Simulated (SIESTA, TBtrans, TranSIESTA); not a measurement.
# 2 layers of Pt in Ni(111), on the host's in-plane sites: electron transport, part 3 of 4

Aim: the magnetoresistance of 2 layers of Pt in Ni(111), on the host's in-plane sites. The current runs along the third cell vector; the first and last atoms are layers of the leads.

SIESTA 5.4.2, TranSIESTA 5.4.2 and TBtrans 5.4.2; LDA, numerical atomic orbitals (SZP), PseudoDojo norm-conserving files converted to PSML; Green functions with half-infinite leads (the session's first sound run).

So far. Step 2 (One principal layer of the lead): SIESTA lists orbital radii in bohr. The longest on the lead's atoms, 6.13 bohr, is 3.24 Å, so two such orbitals overlap up to 6.49 Å; the nearest atoms of layers two apart are 14.30 Å apart. The projectors of the pseudopotentials let the Hamiltonian reach a little farther than the overlap. Step 3 (Self-consistent junction, 0 V, case parallel): The open region is not held to a fixed charge; it ends 5.1e-5 electron over neutrality, which is small.

## 4. Transmission at zero bias, case parallel

This step: LDA, numerical atomic orbitals (SZP), PseudoDojo norm-conserving files converted to PSML; open system by non-equilibrium Green functions (TBtrans 5.4.2).

With the Hamiltonian fixed, the transmission follows on an energy grid along the real axis; no further self-consistency is needed.

Input file TBT.fdf:

```
TS.Voltage 0 eV
%block TBT.k
  20 0 0 0.0
  0 20 0 0.0
  0 0 1 0.0
%endblock TBT.k
%block TBT.Contour.line
  from -1.02 eV to 1.02 eV
  delta 0.04 eV
  method mid-rule
%endblock TBT.Contour.line
TBT.T.Bulk true
TBT.DOS.Gf true
TBT.T.Eig 0
TBT.Elecs.Eta 0.0001 eV
%include DEV.fdf
```

The run is started by

```
$ OMP_NUM_THREADS=1 mpirun -n 4 tbtrans TBT.fdf > parallel.tbt0.out
```

What it wrote:

```text
[set-up: chosen lines alone; mixer, timer, moment and ruler lines and repeats of a warning are left out throughout]
                           *  WELCOME TO TBtrans  *
reinit: Reading from file TBT.fdf
reinit: System Label: DEV
tbt: Number of transport k-points = 202
tbt: Electronic temperature (reference)             =  300.0000 K
tbt: No applied bias
tbt:           >> Electrodes <<
tbt: >> Left
tbt:   Chemical shift                               =    0.000000 eV
tbt:   Electronic temperature                       =  300.000000 K
tbt:   Electrode self-energy imaginary Eta          =  0.1000E-03 eV
tbt: >> Right
tbt:   Chemical shift                               =    0.000000 eV
tbt:   Electronic temperature                       =  300.000000 K
tbt:   Electrode self-energy imaginary Eta          =  0.1000E-03 eV
ts:              >> TBtrans contour <<
 Left principal cell is perfect!
 Right principal cell is perfect!
Region (9): [A]-device
  [ 7 -- 15 ]
  [ 1 -- 6 ]
  [ 7 -- 9 ]
  [ 16 -- 21 ]
  [ 13 -- 15 ]
Region (4): [TRI] device region
tbt: [memory] sum of electrode and sparse: 5.201 MB
tbt: Estimated file size of DEV.TBT_UP.nc: 10.859 MB
[...]
Currents (ensure entire Fermi function window):
Left -> Right, V [V] / I [A]:  0.00000     V /  0.00000     A
Left -> Right, V [V] / P [W]:  0.00000     V /  0.00000     W
[...]
tbt: Estimated file size of DEV.TBT_DN.nc: 10.859 MB
[...]
Currents (ensure entire Fermi function window):
Left -> Right, V [V] / I [A]:  0.00000     V /  0.00000     A
Left -> Right, V [V] / P [W]:  0.00000     V /  0.00000     W
```

It took 4.3 min on 4 MPI ranks of Arm Neoverse V1, shared host; peak memory 0.25 GiB.

Numbers from this step:

```
transmission of spin up   : 0.3542
transmission of spin down : 0.8124
open channels, spin up    : 0.6370
open channels, spin down  : 1.889
conductance               : 0.5833 G₀
conductance per area      : 8.42e14 S/m²
```

Each spin. Transmission against energy, zero at the Fermi level:

```tsv
energy (eV)	up	down
-1.000	0.916	0.386
-0.920	0.954	0.439
-0.800	1.06	0.475
-0.720	1.10	0.512
-0.600	0.912	0.494
-0.520	0.582	0.449
-0.440	0.443	0.566
-0.320	0.367	0.752
-0.240	0.365	0.740
-0.160	0.356	0.752
-0.040	0.386	0.792
0.000	0.354	0.812
0.040	0.366	0.794
0.160	0.389	0.769
0.240	0.382	0.739
0.320	0.367	0.653
0.440	0.345	0.456
0.520	0.329	0.437
0.600	0.315	0.409
0.720	0.300	0.378
0.800	0.299	0.372
0.920	0.265	0.372
1.000	0.282	0.332
```

At the mean Fermi level; k in fractions of b1, b2. Transmission by k, spin up, the first 40 of 202 rows:

```tsv
k1	k2	weight	t
-0.45	6.85e-17	0.005	0.3712
-0.4	4.54e-17	0.005	0.1243
-0.35	2.17e-17	0.005	0.9467
-0.3	1.62e-17	0.005	0.8651
-0.25	2.81e-17	0.005	0.7637
-0.2	2.27e-17	0.005	0.6278
-0.15	8.12e-18	0.005	0.4372
-0.1	1.14e-17	0.005	0.1978
-0.05	5.68e-18	0.005	5.24e-10
0	0	0.0025	5.14e-13
0.5	-5.63e-17	0.0025	0.2875
-0.45	0.05	0.005	0.6198
-0.4	0.05	0.005	0.9986
-0.35	0.05	0.005	0.8073
-0.3	0.05	0.005	0.9763
-0.25	0.05	0.005	0.8331
-0.2	0.05	0.005	0.7087
-0.15	0.05	0.005	0.5558
-0.1	0.05	0.005	0.3637
-0.05	0.05	0.005	0.1636
0	0.05	0.005	5.24e-10
0.05	0.05	0.005	5.24e-10
0.1	0.05	0.005	0.1636
0.15	0.05	0.005	0.3637
0.2	0.05	0.005	0.5558
0.25	0.05	0.005	0.7087
0.3	0.05	0.005	0.8331
0.35	0.05	0.005	0.9763
0.4	0.05	0.005	0.8073
0.45	0.05	0.005	0.9983
0.5	0.05	0.005	0.6198
-0.45	0.1	0.005	3.56e-10
-0.4	0.1	0.005	4.58e-10
-0.35	0.1	0.005	0.1263
-0.3	0.1	0.005	0.4702
-0.25	0.1	0.005	0.0434
-0.2	0.1	0.005	0.8217
-0.15	0.1	0.005	0.6801
-0.1	0.1	0.005	0.5327
-0.05	0.1	0.005	0.3637
```

Mulliken DOS an atom, spin up over height of the atomic layer and energy from the Fermi level.

Ten even steps from '0' (0.11 states/eV) to '9' (3.05 states/eV), each cell a mean:
```
000000000
000000000
000000000
000000000
000000000
000000000
000000000
000000000
000000000
000000000
000000000
000110000
000000000
000110000
000110000
001111000
432112234
996226888
987226888
455225544
344224434
335225333
```
Columns: height of the atomic layer (Å) from 13.2 to 31.2 (not evenly spaced); rows upwards: energy from the Fermi level (eV) from -1 to 1.

At the mean Fermi level; k in fractions of b1, b2. Transmission by k, spin down, the first 40 of 202 rows:

```tsv
k1	k2	weight	t
-0.45	6.85e-17	0.005	0.5826
-0.4	4.54e-17	0.005	0.7362
-0.35	2.17e-17	0.005	1.504
-0.3	1.62e-17	0.005	0.9272
-0.25	2.81e-17	0.005	0.9591
-0.2	2.27e-17	0.005	1.049
-0.15	8.12e-18	0.005	1.25
-0.1	1.14e-17	0.005	1.499
-0.05	5.68e-18	0.005	1.633
0	0	0.0025	1.18
0.5	-5.63e-17	0.0025	0.6011
-0.45	0.05	0.005	0.4036
-0.4	0.05	0.005	0.3054
-0.35	0.05	0.005	0.8957
-0.3	0.05	0.005	0.9398
-0.25	0.05	0.005	0.9135
-0.2	0.05	0.005	0.9453
-0.15	0.05	0.005	1.051
-0.1	0.05	0.005	1.3
-0.05	0.05	0.005	1.547
0	0.05	0.005	1.633
0.05	0.05	0.005	1.633
0.1	0.05	0.005	1.547
0.15	0.05	0.005	1.3
0.2	0.05	0.005	1.051
0.25	0.05	0.005	0.9453
0.3	0.05	0.005	0.9135
0.35	0.05	0.005	0.9399
0.4	0.05	0.005	0.8957
0.45	0.05	0.005	0.3057
0.5	0.05	0.005	0.4037
-0.45	0.1	0.005	0.06744
-0.4	0.1	0.005	0.9971
-0.35	0.1	0.005	0.9029
-0.3	0.1	0.005	0.8021
-0.25	0.1	0.005	0.7588
-0.2	0.1	0.005	0.8916
-0.15	0.1	0.005	0.9056
-0.1	0.1	0.005	0.9889
-0.05	0.1	0.005	1.3
```

Mulliken DOS an atom, spin down over height of the atomic layer and energy from the Fermi level.

Ten even steps from '_' (0.14 states/eV) to '@' (2.42 states/eV), each cell a mean:
```
__________________
__________________
__________________
__________________
__________________
__________________
......____........
----==____==------
******....********
@@@@%%::::%%@@@@@@
####%%::::%%##****
==++**::::**++==++
==++**::::**++====
==--++::::++--====
----**----**------
==--++::::++--==--
++--++....++--++++
====++::::++======
++====::::====++==
++====::::====++==
====++::::++====++
::----::::----::::
```
Columns: height of the atomic layer (Å) from 13.2 to 31.2 (not evenly spaced); rows upwards: energy from the Fermi level (eV) from -1 to 1.

Each spin. The open channels of the lead by energy, zero at the Fermi level:

```tsv
energy (eV)	up	down
-1.000	1.71	1.12
-0.920	1.68	1.30
-0.880	1.65	1.51
-0.800	1.80	1.53
-0.720	1.95	1.57
-0.640	2.02	1.48
-0.600	1.99	1.44
-0.520	1.13	1.61
-0.440	0.695	1.46
-0.360	0.607	1.43
-0.320	0.666	1.43
-0.240	0.607	1.58
-0.160	0.667	1.58
-0.120	0.652	1.59
-0.040	0.637	1.70
0.000	0.637	1.89
0.040	0.667	1.86
0.120	0.667	1.96
0.160	0.697	1.70
0.240	0.726	1.32
0.320	0.727	1.01
0.360	0.727	0.830
0.440	0.727	0.681
0.520	0.727	0.637
0.600	0.757	0.637
0.640	0.757	0.637
0.720	0.742	0.667
0.800	0.772	0.667
0.880	0.787	0.726
0.920	0.787	0.756
1.000	0.787	0.727
```

Each spin; device region. The density of states by energy, zero at the Fermi level; read off at these points; values in states/eV:

```tsv
energy (eV)	up	down
-1.000	11.1	7.18
-0.960	10.9	7.23
-0.880	11.0	11.9
-0.840	12.4	10.2
-0.800	12.4	9.63
-0.720	17.1	9.75
-0.680	19.4	9.92
-0.640	29.2	10.7
-0.560	12.6	9.49
-0.520	10.9	10.0
-0.440	5.55	8.65
-0.400	2.54	9.81
-0.360	2.56	10.6
-0.280	2.86	9.25
-0.240	2.14	9.86
-0.200	2.08	10.1
-0.120	1.74	12.3
-0.080	1.91	10.2
-0.040	2.16	12.2
0.000	1.73	12.8
0.040	1.76	13.5
0.080	1.73	16.5
0.120	1.71	18.7
0.200	2.25	14.7
0.240	1.78	11.6
0.280	1.53	9.66
0.360	1.37	5.22
0.400	1.49	3.00
0.440	1.18	3.01
0.520	1.11	1.58
0.560	1.10	1.51
0.640	1.21	1.41
0.680	1.22	1.42
0.720	1.23	1.50
0.800	1.67	1.55
0.840	1.76	1.95
0.880	1.61	2.52
0.960	1.46	2.13
1.000	1.30	1.75
```

The conductance is 0.583 G0. By hand: With G0 = 2e²/h = 77.48 µS, G = 0.583 × 77.48 µS = 45.2 µS, a resistance of 22.1 kΩ a cell. Per area that is a resistance of 0.00119 Ω µm².

## 5. The second electrode, moments turned, case antiparallel

This step: LDA, numerical atomic orbitals (SZP), PseudoDojo norm-conserving files converted to PSML; periodic bulk run (SIESTA 5.4.2).

System of this step: principal layer of the right lead, moments turned. The cell holds 6 atoms: 6 Ni. Cell: a = 2.489 Å, b = 2.489 Å, c = 12.194 Å, α = 90.0°, β = 90.0°, γ = 60.0°. The structure's axis is c.

With opposed moments the two leads differ, so the upper one needs an electrode run of its own, started with the moments turned.

Input file ELECR.fdf:

```
SystemLabel ELECR
NumberOfAtoms 6
NumberOfSpecies 2
%block ChemicalSpeciesLabel
  1 28 Ni
  2 78 Pt
%endblock ChemicalSpeciesLabel
LatticeConstant 1.0 Ang
%block LatticeVectors
  2.489016 0.000000 0.000000
  1.244508 2.155551 0.000000
  0.000000 0.000000 12.193638
%endblock LatticeVectors
AtomicCoordinatesFormat Ang
%block AtomicCoordinatesAndAtomicSpecies
  0.000000 0.000000 1.016136 1
  1.244508 0.718517 3.048409 1
  2.489016 1.437034 5.080682 1
  0.000000 0.000000 7.112955 1
  1.244508 0.718517 9.145228 1
  2.489016 1.437034 11.177501 1
%endblock AtomicCoordinatesAndAtomicSpecies
%block DM.InitSpin
  1 -0.70
  2 -0.70
  3 -0.70
  4 -0.70
  5 -0.70
  6 -0.70
%endblock DM.InitSpin
XC.Functional LDA
XC.Authors PW92
PAO.BasisSize SZP
PAO.EnergyShift 0.01 Ry
PAO.SplitNorm 0.15
Mesh.Cutoff 300 Ry
ElectronicTemperature 300 K
Spin polarized
MaxSCFIterations 200
SCF.MustConverge true
SCF.DM.Tolerance 0.0001
SCF.H.Tolerance 0.001 eV
SCF.Mixer.Method Pulay
SCF.Mixer.Weight 0.05
SCF.Mixer.History 10
WriteMullikenPop 1
%block kgrid.MonkhorstPack
  10 0 0 0.0
  0 10 0 0.0
  0 0 8 0.0
%endblock kgrid.MonkhorstPack
Diag.ParallelOverK true
TS.HS.Save true
TS.DE.Save true
```

The run is started by

```
$ OMP_NUM_THREADS=1 mpirun -n 4 siesta ELECR.fdf > antiparallel.lead2.out
```

What it wrote:

```text
[set-up: chosen lines alone; mixer, timer, moment and ruler lines and repeats of a warning are left out throughout]
                           *  WELCOME TO SIESTA  *
reinit: Reading from file ELECR.fdf
reinit: System Label: ELECR
Semicore shell(s) with  8 electrons included in the valence for Ni
Semicore shell(s) with  8 electrons included in the valence for Pt
# WARNING: This information might be incomplete!
siesta: System type = bulk
initatomlists: Number of atoms, orbitals, and projectors:      6    78   108
redata: Spin configuration                          = collinear
redata: Mesh Cutoff                                 =   300.0000 Ry
redata: Max. number of SCF Iter                     =      200
Total number of electrons:   108.000000
siesta: k-grid: Number of k-points = 449
Attempting to read DM from file... Failed...
InitMesh: MESH = 24 x 24 x 128 = 73728
InitMesh: Mesh cutoff (required, used) =   300.000   304.548 Ry
[...]
iscf     Eharris(eV)        E_KS(eV)     FreeEng(eV)     dDmax    Ef(eV) dHmax(eV)
   scf:    1   -27351.744166   -27356.873196   -27356.895030  0.903784 -1.286167  7.878984
   scf:    2   -27359.665105   -27358.296647   -27358.318688  0.014843 -1.543023  6.949641
   scf:    3   -27364.722999   -27363.119528   -27363.143847  0.095621 -3.420211  0.231491
   scf:    4   -27363.136224   -27363.132577   -27363.156661  0.004498 -3.322605  0.302427
   scf:    5   -27363.133767   -27363.134409   -27363.158423  0.003817 -3.276093  0.290363
   scf:    6   -27363.143190   -27363.139594   -27363.163704  0.002124 -3.315966  0.076497
   scf:    7   -27363.140541   -27363.140140   -27363.164245  0.000592 -3.327885  0.034984
   scf:    8   -27363.140352   -27363.140266   -27363.164346  0.000419 -3.333419  0.023754
   scf:    9   -27363.140284   -27363.140289   -27363.164344  0.000374 -3.338023  0.015070
   scf:   10   -27363.140446   -27363.140368   -27363.164378  0.000394 -3.335484  0.006535
mix: Pulay -- inversion failed, > SVD [rank/size] 7 / 9
   scf:   11   -27363.140385   -27363.140377   -27363.164381  0.000059 -3.334778  0.003989
   scf:   12   -27363.140380   -27363.140379   -27363.164382  0.000026 -3.334206  0.001976
   scf:   13   -27363.140385   -27363.140382   -27363.164382  0.000022 -3.333845  0.002048
   scf:   14   -27363.140392   -27363.140387   -27363.164382  0.000035 -3.333299  0.000042
SCF Convergence by DM+H criterion
max |DM_out - DM_in|         :     0.0000351247
max |H_out - H_in|      (eV) :     0.0000417357
SCF cycle converged after 14 iterations
[...]
siesta: E_KS(eV) =           -27363.1404
[...]
Max    0.005872    constrained
[...]
siesta: Final energy (eV):
siesta:  Band Struct. =   -3995.305072
siesta:       Kinetic =   13001.910763
siesta:       Hartree =    7691.849339
siesta:         Edftu =       0.000000
siesta:       Eso     =       0.000000
siesta:    Ext. field =       0.000000
siesta:         Exch. =   -3212.631419
siesta:         Corr. =    -254.158078
siesta:     Bulk bias =       0.000000
siesta:   Exch.-corr. =   -3466.789497
siesta:  Ion-electron =  -28766.765672
siesta:       Ion-ion =  -15823.345320
siesta:       Ekinion =       0.000000
siesta: D3 dispersion =       0.000000
siesta:         Total =  -27363.140387
siesta:         Fermi =      -3.333299
[...]
WARNING: BASIS_ENTHALPY and BASIS_HARRIS_ENTHALPY files are deprecated. They will be removed in future releases.
[...]
Mulliken Atomic Populations:
Atom #   charge [q] valence [e]      Sz [e]  Species
     1     0.000007   17.999993   -0.706364  Ni
     2    -0.000014   18.000014   -0.706360  Ni
     3     0.000007   17.999993   -0.706364  Ni
     4     0.000007   17.999993   -0.706364  Ni
     5    -0.000014   18.000014   -0.706360  Ni
     6     0.000007   17.999993   -0.706364  Ni
-------------------------------------------
 Total     0.000000               -4.238174
[...]
Job completed
Job completed
```

Run time: 23 s. Hardware: 4 MPI ranks; peak memory 0.7 GiB.

This step gave:

* orbitals: 78

Mulliken moment by atom:

```tsv
atom	Mulliken moment (μB)
Ni1	-0.706
Ni2	-0.706
Ni3	-0.706
Ni4	-0.706
Ni5	-0.706
Ni6	-0.706
```

[end of part 3 of 4]

[Logs are printed without paths, hosts, clocks, repeated set-up lines and the standing remarks that a program may print on its own settings, such as how far it seeks lower states.]

[Hosts, paths, dates, database ids (printed as entryN), source tags and the programs' standing remarks are cut or masked in the printed files.]

[The hand estimate by Mott's formula is printed only where it lies within 25 % of the full integral.]
